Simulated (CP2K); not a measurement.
**NEXAFS of trioxane from linear-response TDDFT**

Wanted: line positions and strengths at the O K edge of trioxane.

Program: CP2K 2026.2. Level of theory: linear-response TDDFT with core-valence separation, all-electron GAPW. Results are calculated unless marked as measured.

### Step 1. The structure

Bond lengths: C1–O2 1.416 Å, O2–C3 1.416 Å, C3–O4 1.416 Å, O4–C5 1.416 Å, C1–O6 1.416 Å, C5–O6 1.416 Å, C1–H7 1.094 Å, C1–H8 1.098 Å, C3–H9 1.098 Å, C3–H10 1.094 Å, C5–H11 1.098 Å, C5–H12 1.094 Å. Angles: C1–O2–C3 109.2°, O2–C1–O6 111.6°, O2–C1–H7 108.0°, O2–C1–H8 110.7°, O6–C1–H7 108.0°, O6–C1–H8 110.7°, H7–C1–H8 107.5°, O2–C3–O4 111.6°, O2–C3–H9 110.7°, O2–C3–H10 108.0°, O4–C3–H9 110.7°, O4–C3–H10 108.0°, H9–C3–H10 107.5°, C3–O4–C5 109.2°.

### Step 2. Geometry

The start structure is a rough guess, built from the bonding pattern.

Input file run.inp:

```
&GLOBAL
  PROJECT mol
  RUN_TYPE GEO_OPT
  PRINT_LEVEL LOW
  PREFERRED_DIAG_LIBRARY SCALAPACK
&END GLOBAL
&MOTION
  &GEO_OPT
    OPTIMIZER BFGS
    MAX_ITER 60
    MAX_FORCE 6.0E-4
    MAX_DR 6.0E-3
    RMS_DR 3.0E-3
  &END GEO_OPT
&END MOTION
&FORCE_EVAL
  &DFT
    BASIS_SET_FILE_NAME BASIS_MOLOPT_UZH
    POTENTIAL_FILE_NAME POTENTIAL_UZH
    CHARGE 0
    &MGRID
      CUTOFF 320
      REL_CUTOFF 40
    &END MGRID
    &SCF
      EPS_SCF 1.0E-6
      MAX_SCF 60
    &END SCF
    &XC
      &XC_FUNCTIONAL PBE
      &END XC_FUNCTIONAL
    &END XC
  &END DFT
  &SUBSYS
    &CELL
      ABC 11 11 11
      PERIODIC XYZ
    &END CELL
    &TOPOLOGY
      &CENTER_COORDINATES
      &END CENTER_COORDINATES
    &END TOPOLOGY
    &COORD
      C     1.277600    0.019600    0.383200
      O     0.401700    0.916100    1.041800
      C    -0.797400    1.027300    0.297200
      O    -1.420400   -0.231900    0.121300
      C    -0.518300   -1.111900   -0.524000
      O     0.684900   -1.254300    0.208600
      H     2.167900   -0.103600    1.006800
      H     1.603700    0.432000   -0.580200
      H    -0.610100    1.507100   -0.672000
      H    -1.484400    1.670100    0.855400
      H    -0.312300   -0.775200   -1.548100
      H    -0.993100   -2.095200   -0.590100
    &END COORD
    &KIND C
      BASIS_SET TZV2P-MOLOPT-PBE-GTH-q4
      POTENTIAL GTH-PBE-q4
    &END KIND
    &KIND O
      BASIS_SET TZV2P-MOLOPT-PBE-GTH-q6
      POTENTIAL GTH-PBE-q6
    &END KIND
    &KIND H
      BASIS_SET TZV2P-MOLOPT-PBE-GTH-q1
      POTENTIAL GTH-PBE-q1
    &END KIND
  &END SUBSYS
&END FORCE_EVAL
```

The run is started by

```bash
OMP_NUM_THREADS=2 cp2k.psmp -i run.inp -o run.out
```

Numbers of over 12 decimals in the logs are rounded to 6 here.

Log:

```text
 [... set-up and first SCF ...]
    14 DIIS/Diag.  0.47E-06    0.7     0.00000030       -68.6686699915 -9.52E-13
  *** SCF run converged in    14 steps ***
  Electronic density on regular grids:        -35.9999999820        0.0000000180
  Core density on regular grids:               35.9999999982       -0.0000000018
  Total charge density on r-space grids:        0.0000000163
  Total charge density g-space grids:           0.0000000163
  Overlap energy of the core charge distribution:               1.66257e-06
[...]
Total charge density on r-space grids:        0.0000002542
  Total charge density g-space grids:           0.0000002542
  Overlap energy of the core charge distribution:               1.41475e-06
  Self energy of the core charge distribution:               -173.057971
  Core Hamiltonian energy:                                     51.090507
  Hartree energy:                                              71.203373
  Exchange-correlation energy:                                -17.906917
  Total energy:                                               -68.671007
 ENERGY| Total FORCE_EVAL ( QS ) energy [hartree]            -68.671007
```

Wall time 2.9 min (2 threads of Arm Neoverse V2, shared host); peak memory 0.75 GiB; 4.7 min of CPU time.

The optimisation converged. Bond lengths (Å): C1–O2 1.426, C1–O6 1.426, O2–C3 1.421, C3–O4 1.421, O4–C5 1.428, C5–O6 1.428, C–H 1.094 to 1.111.

### Step 3. O K edge, PBEh(45%), aug-cc-pVDZ

One atom of each bonding pattern is excited: O2 (bonded to 2 C), counted 3 times.

Input file run.inp:

```
&GLOBAL
  PROJECT mol
  RUN_TYPE ENERGY
  PRINT_LEVEL LOW
  PREFERRED_DIAG_LIBRARY SCALAPACK
&END GLOBAL
&FORCE_EVAL
  &DFT
    BASIS_SET_FILE_NAME EMSL_BASIS_SETS
    POTENTIAL_FILE_NAME POTENTIAL
    AUTO_BASIS RI_XAS MEDIUM
    CHARGE 0
    &MGRID
      CUTOFF 300
      REL_CUTOFF 50
      NGRIDS 5
    &END MGRID
    &QS
      METHOD GAPW
    &END QS
    &POISSON
      PERIODIC NONE
      PSOLVER WAVELET
    &END POISSON
    &SCF
      SCF_GUESS ATOMIC
      EPS_SCF 1.0E-07
      MAX_SCF 60
    &END SCF
    &XC
      &XC_FUNCTIONAL
        &HYB_GGA_XC_PBEH
          _BETA 0.45
        &END HYB_GGA_XC_PBEH
      &END XC_FUNCTIONAL
      &HF
        FRACTION 0.45
        &MEMORY
          MAX_MEMORY 6000
        &END MEMORY
      &END HF
    &END XC
    &XAS_TDP
      &DONOR_STATES
        DEFINE_EXCITED BY_INDEX
        ATOM_LIST 2
        STATE_TYPES 1s
        N_SEARCH 6
        LOCALIZE
      &END DONOR_STATES
      TAMM_DANCOFF T
      N_EXCITED 30
      GRID O 150 200
      &KERNEL
        RI_REGION 3
        &XC_FUNCTIONAL
          &HYB_GGA_XC_PBEH
            _BETA 0.45
          &END HYB_GGA_XC_PBEH
        &END XC_FUNCTIONAL
        &EXACT_EXCHANGE
          FRACTION 0.45
        &END EXACT_EXCHANGE
      &END KERNEL
    &END XAS_TDP
    &LOCALIZE
    &END LOCALIZE
  &END DFT
  &SUBSYS
    &CELL
      ABC 12 12 12
      PERIODIC NONE
    &END CELL
    &TOPOLOGY
      &CENTER_COORDINATES
      &END CENTER_COORDINATES
    &END TOPOLOGY
    &COORD
      C     1.280827   -0.007578    0.387794
      O     0.410842    0.909369    1.047265
      C    -0.781618    1.051556    0.287877
      O    -1.433127   -0.200720    0.123978
      C    -0.538719   -1.107200   -0.521323
      O     0.669711   -1.284673    0.217938
      H     2.159706   -0.144899    1.025217
      H     1.563797    0.400840   -0.605738
      H    -0.541373    1.482193   -0.707744
      H    -1.455488    1.704599    0.851211
      H    -0.295963   -0.724503   -1.535128
      H    -1.038597   -2.078983   -0.571349
    &END COORD
    &KIND C
      BASIS_SET aug-cc-pVDZ
      POTENTIAL ALL
    &END KIND
    &KIND O
      BASIS_SET aug-cc-pVDZ
      POTENTIAL ALL
    &END KIND
    &KIND H
      BASIS_SET aug-cc-pVDZ
      POTENTIAL ALL
    &END KIND
  &END SUBSYS
&END FORCE_EVAL
```

Log:

```text
[banner, memory and clock lines left out]
 [... set-up lines ...]
 [... banner ...]
 TOTAL NUMBERS AND MAXIMUM NUMBERS
  Total number of            - Atomic kinds:                                   3
                             - Atoms:                                         12
                             - Shell sets:                                    78
                             - Shells:                                        84
                             - Primitive Cartesian functions:                144
                             - Cartesian basis functions:                    204
                             - Spherical basis functions:                    192
  Maximum angular momentum of the orbital basis functions:                     2
 SCF PARAMETERS         Density guess:                                    ATOMIC
                        max_scf:                                              60
                        max_scf_history:                                       0
                        max_diis:                                              4
                        eps_scf:                                        1.00E-07
                        eps_scf_history:                                0.00E+00
                        eps_diis:                                       1.00E-01
                        eps_eigval:                                     1.00E-05
                        level_shift [a.u.]:                             0.000000
                        Mixing method:                           DIRECT_P_MIXING
                        No outer SCF
 Extrapolation method: initial_guess
 Number of electrons:                                                         48
 Number of occupied orbitals:                                                 24
 Number of molecular orbitals:                                                24
 Number of orbital functions:                                                192
 Number of independent orbital functions:                                    192
 SCF WAVEFUNCTION OPTIMIZATION
  Step     Update method      Time    Convergence         Total energy    Change
     1 P_Mix/Diag. 0.40E+00   12.7     0.53457626      -344.7983297553 -3.45E+02
     2 P_Mix/Diag. 0.40E+00    2.4     0.31667541      -343.9666438057  8.32E-01
     3 P_Mix/Diag. 0.40E+00    2.4     0.19255610      -343.6027575912  3.64E-01
     4 P_Mix/Diag. 0.40E+00    2.3     0.11758007      -343.4351770426  1.68E-01
     5 P_Mix/Diag. 0.40E+00    2.4     0.07192212      -343.3534592312  8.17E-02
     6 DIIS/Diag.  0.42E-02    2.3     0.04585608      -343.3114260965  4.20E-02
     7 DIIS/Diag.  0.41E-03    2.3     0.00081194      -343.2588340589  5.26E-02
     8 DIIS/Diag.  0.10E-03    2.4     0.00030222      -343.2588350499 -9.91E-07
     9 DIIS/Diag.  0.87E-04    2.3     0.00006498      -343.2588351393 -8.94E-08
    10 DIIS/Diag.  0.20E-04    2.3     0.00002373      -343.2588351503 -1.10E-08
    11 DIIS/Diag.  0.82E-05    2.4     0.00000439      -343.2588351520 -1.72E-09
    12 DIIS/Diag.  0.50E-05    2.3     0.00000148      -343.2588351520 -4.44E-11
    13 DIIS/Diag.  0.68E-06    2.3     0.00000027      -343.2588351521 -2.54E-11
    14 DIIS/Diag.  0.12E-06    2.3     0.00000009      -343.2588351521 -1.02E-12
  *** SCF run converged in    14 steps ***
  Electronic density on regular grids:        -36.8361584083       11.1638415917
  Core density on regular grids:               48.0000000000       -0.0000000000
  Hard and soft densities (Lebedev):         -213.7232157248     -202.5593736582
  Total Rho_soft + Rho1_hard - Rho1_soft      -48.0000004749
  Total charge density (r-space):              -0.0000004749
  Total Rho_soft + Rho0_soft (g-space):        -0.0000005706
  Overlap energy of the core charge distribution:               3.9221e-06
  Self energy of the core charge distribution:               -314.531444
  Core Hamiltonian energy:                                    -38.520880
  Hartree energy:                                             102.373997
  Exchange-correlation energy:                                -10.883743
  Hartree-Fock Exchange energy:                               -19.052993
  GAPW| Exc from hard and soft atomic rho1:                   -13.980219
  GAPW| local Eh = 1 center integrals:                        -48.663556
  Total energy:                                              -343.258835
  !===========================================================================!
  !                              XAS TDP                                      !
  !    Starting TDDFPT driven X-rays absorption spectroscopy calculations     !
  !===========================================================================!
  # Create and initialize the XAS_TDP environment
 LOCALIZE| The spread relative to a set of orbitals is computed
 LOCALIZE| Orbitals to be localized: Those with index between          1 and        6
 LOCALIZE| Spread defined by the Berry phase operator
 LOCALIZE| Optimal unitary transformation generated by Jacobi algorithm
  XAS_TDP| Reference calculation: Restricted Closed-Shell Kohn-Sham
  XAS_TDP| Tamm-Dancoff Approximation (TDA): On
  XAS_TDP| Transition Dipole Representation: VELOCITY
  XAS_TDP| EPS_PGF_XAS: 1.0E-05 (= EPS_PGF_ORB)
  XAS_TDP| EPS_FILTER: 1.0E-10
  XAS_TDP| Radial Grid(s) Info: Kind,  na,  nr
                                   O, 150, 200
  XAS_TDP| RI Region's Radius:  3.00 Ang
  XAS_TDP| XC Kernel Functional(s) used for the kernel:
 [... set-up lines ...]
  XAS_TDP| Exact Exchange Kernel: Yes
  EXACT_EXCHANGE| Scale: 0.450
  EXACT_EXCHANGE| Potential : Coulomb
  EXACT_EXCHANGE| EPS_SCREENING: 1.0E-08
  XAS_TDP| Overlap matrix occupation:  1.00
  # Localizing core orbitals for better identification
    Spread Functional     sum_in -w_i ln(|z_in|^2)    sum_in w_i(1-|z_in|^2)
                          sum_in w_i(1-|z_in|^2)/n
    Initial Spread (Berry) :                 0.5870215263        0.5861029139
                                             0.0976838190
    Localization by iterative Jacobi rotation
    Localization  for spin   1 converged in      2 iterations
    Spread Functional     sum_in -w_i ln(|z_in|^2)    sum_in w_i(1-|z_in|^2)
                          sum_in w_i(1-|z_in|^2)/n
    Total Spread (Berry) :                   0.4554673012        0.4549866466
                                             0.0758311078
  # Diagonalize localized MOs wrt the KS matrix in the subspace of each excited
    atom for better donor state identification.
  # Assign the relevant subset of the    6  lowest energy MOs to excited atoms
                    Associated    Associated        Distance to   MO spread (Ang^2)
  Spin  MO index    atom index     atom kind    MO center (Ang)   -w_i ln(|z_ij|^2)
     1         3             2             O          1.158E-04           1.498E-02
  # Integrating the xc kernel on the atomic grids ...
      Excited atom, natoms in RI_REGION:
                 2                   10
  # Computing the RI 3-center Coulomb integrals ...
  # Computing the RI 3-center Exchange integrals for batch    1(/   1) of 1 atoms of kind: O
  # Start of calculations for donor state of type 1s for atom   2 of kind O
    The following localized MO(s) have been associated with the donor state(s)
    based on the overlap with the components of a minimal STO basis:
                                             Spin   MO index     overlap(sum)
                                                1          3          0.99678
    The next best overlap for spin 1 is 0.00000 for MO with index    1
    Mulliken population analysis retricted to the associated MO(s) yields:
                                                  Spin  MO index     charge
                                                     1         3      0.997
    Calculations done:
    First singlet XAS excitation energy (eV):                532.074531
  !===========================================================================!
  !     End of TDDFPT driven X-rays absorption spectroscopy calculations      !
  !===========================================================================!
 ENERGY| Total FORCE_EVAL ( QS ) energy [hartree]           -343.258835
```

It took 49 s on 2 threads; peak memory 1.9 GiB.

192 basis functions. The leading line of an atom is its first one with 35 % of the strongest within 2.5 eV of its lowest line over the strength cut. The first lines with a strength over 0.0015, states within 0.01 eV together:

| atom | energy (eV) | states | strength, one atom |
| --- | --- | --- | --- |
| O2 (bonded to 2 C), 3 alike | 532.08 | 1 | 0.0155 |
|  | 532.72 | 1 | 0.0117 |
|  | 532.77 | 1 | 0.0019 |
|  | 533.02 | 1 | 0.0058 |
|  | 533.45 | 1 | 0.0086 |
|  | 533.54 | 1 | 0.0134 |
|  | 533.71 | 1 | 0.0042 |

On this uncorrected scale the thresholds (GW2X ionisation energy less its shift, from the run below) lie at O2 533.8 eV; lines above them are discretised continuum.

Broadened with Gaussians of full width 0.5 eV, alike atoms added (oscillator strength per eV; rows of zeros left out):

| E (eV) | sum |
| --- | --- |
| 531.50 | 0.002 |
| 531.75 | 0.028 |
| 532.00 | 0.083 |
| 532.25 | 0.070 |
| 532.50 | 0.057 |
| 532.75 | 0.091 |
| 533.00 | 0.075 |
| 533.25 | 0.085 |
| 533.50 | 0.139 |
| 533.75 | 0.109 |
| 534.00 | 0.129 |
| 534.25 | 0.180 |
| 534.50 | 0.101 |
| 534.75 | 0.021 |
| 535.00 | 0.005 |
| 535.25 | 0.010 |
| 535.50 | 0.018 |
| 535.75 | 0.020 |
| 536.00 | 0.016 |
| 536.25 | 0.018 |
| 536.50 | 0.037 |
| 536.75 | 0.043 |
| 537.00 | 0.027 |
| 537.25 | 0.033 |
| 537.50 | 0.063 |
| 537.75 | 0.039 |
| 538.00 | 0.007 |
| 538.25 | 0.002 |
| 538.50 | 0.004 |
| 538.75 | 0.006 |

### Step 4. GW2X correction, O K edge

Changed: GW2X switched on. The orbitals of the earlier run with this functional and basis are copied in, so most of the SCF is skipped.

run.inp, as its differences from that of step 3:

```diff
@@ -25,3 +25,3 @@
     &SCF
-      SCF_GUESS ATOMIC
+      SCF_GUESS RESTART
       EPS_SCF 1.0E-07
@@ -64,2 +64,4 @@
       &END KERNEL
+      &GW2X
+      &END GW2X
     &END XAS_TDP
```

Log:

```text
 [... SCF ...]
 Total energy:                                              -343.258835
 [...]
  # Start of calculations for donor state of type 1s for atom   2 of kind O
    The following localized MO(s) have been associated with the donor state(s)
    based on the overlap with the components of a minimal STO basis:
                                             Spin   MO index     overlap(sum)
                                                1          3          0.99678
    The next best overlap for spin 1 is 0.00000 for MO with index    1
    Mulliken population analysis retricted to the associated MO(s) yields:
                                                  Spin  MO index     charge
                                                     1         3      0.997
    - GW2X correction for donor MO with spin  1 and MO index    3:
                             iteration                convergence (eV)
                                     1                       17.400402
                                     2                        4.112512
                                     3                        0.086938
                                     4                        0.000033
      Final GW2X shift for this donor MO (eV):   4.910649
    Calculations done:
    First singlet XAS excitation energy (eV):                536.985179
    Ionization potentials for XPS (GW2X):                    538.666135
  !===========================================================================!
  !     End of TDDFPT driven X-rays absorption spectroscopy calculations      !
  !===========================================================================!
 ENERGY| Total FORCE_EVAL ( QS ) energy [hartree]           -341.681864
```

It took 20 s on 2 threads; peak memory 1.9 GiB; 36 s of CPU time.

The closing ENERGY line (-341.682 Ha) differs from the SCF total energy (-343.259 Ha); it is printed after the GW2X step and isn't used here.

Against PBEh(45%) in aug-cc-pVDZ, the leading line moves by +4.91 eV, to 536.99 eV.

| atom | GW2X shift (eV) | core ionisation energy (eV) | leading line (eV) | term value (eV) |
| --- | --- | --- | --- | --- |
| O2 | 4.91 | 538.67 | 536.99 | 1.68 |

### Step 5. Another functional, O K edge

Changed: functional from PBEh(45%) to PBE.

run.inp, as its differences from that of step 3:

```diff
@@ -31,12 +31,5 @@
       &XC_FUNCTIONAL
-        &HYB_GGA_XC_PBEH
-          _BETA 0.45
-        &END HYB_GGA_XC_PBEH
+        &PBE
+        &END PBE
       &END XC_FUNCTIONAL
-      &HF
-        FRACTION 0.45
-        &MEMORY
-          MAX_MEMORY 6000
-        &END MEMORY
-      &END HF
     &END XC
@@ -56,9 +49,5 @@
         &XC_FUNCTIONAL
-          &HYB_GGA_XC_PBEH
-            _BETA 0.45
-          &END HYB_GGA_XC_PBEH
+          &PBE
+          &END PBE
         &END XC_FUNCTIONAL
-        &EXACT_EXCHANGE
-          FRACTION 0.45
-        &END EXACT_EXCHANGE
       &END KERNEL
```

Log:

```text
 [... SCF ...]
 Total energy:                                              -343.233204
 [...]
  # Start of calculations for donor state of type 1s for atom   2 of kind O
    The following localized MO(s) have been associated with the donor state(s)
    based on the overlap with the components of a minimal STO basis:
                                             Spin   MO index     overlap(sum)
                                                1          3          0.99552
    The next best overlap for spin 1 is 0.00000 for MO with index    1
    Mulliken population analysis retricted to the associated MO(s) yields:
                                                  Spin  MO index     charge
                                                     1         3      0.996
    Calculations done:
    First singlet XAS excitation energy (eV):                511.064618
  !===========================================================================!
  !     End of TDDFPT driven X-rays absorption spectroscopy calculations      !
  !===========================================================================!
 ENERGY| Total FORCE_EVAL ( QS ) energy [hartree]           -343.233204
```

Run time: 24 s. Hardware: 2 threads; peak memory 1.1 GiB; 38 s of CPU time.

Against PBEh(45%) in aug-cc-pVDZ, the leading line moves by -19.78 eV, to 512.30 eV; the strength of O2's goes from 0.0155 to 0.0016, so the two may not be the same state. The next line of O2 over the strength cut lies 1.77 eV higher, against 0.64.

(Continued in part 2 of 2.)

[Banner, clock and machine lines of the logs are left out without a mark of their own.]

[Logs are printed without paths, hosts, clocks, repeated set-up lines and the standing remarks that a program may print on its own settings, such as how far it seeks lower states.]

[Hosts, paths, dates, database ids (printed as entryN), source tags and the programs' standing remarks are cut or masked in the printed files.]
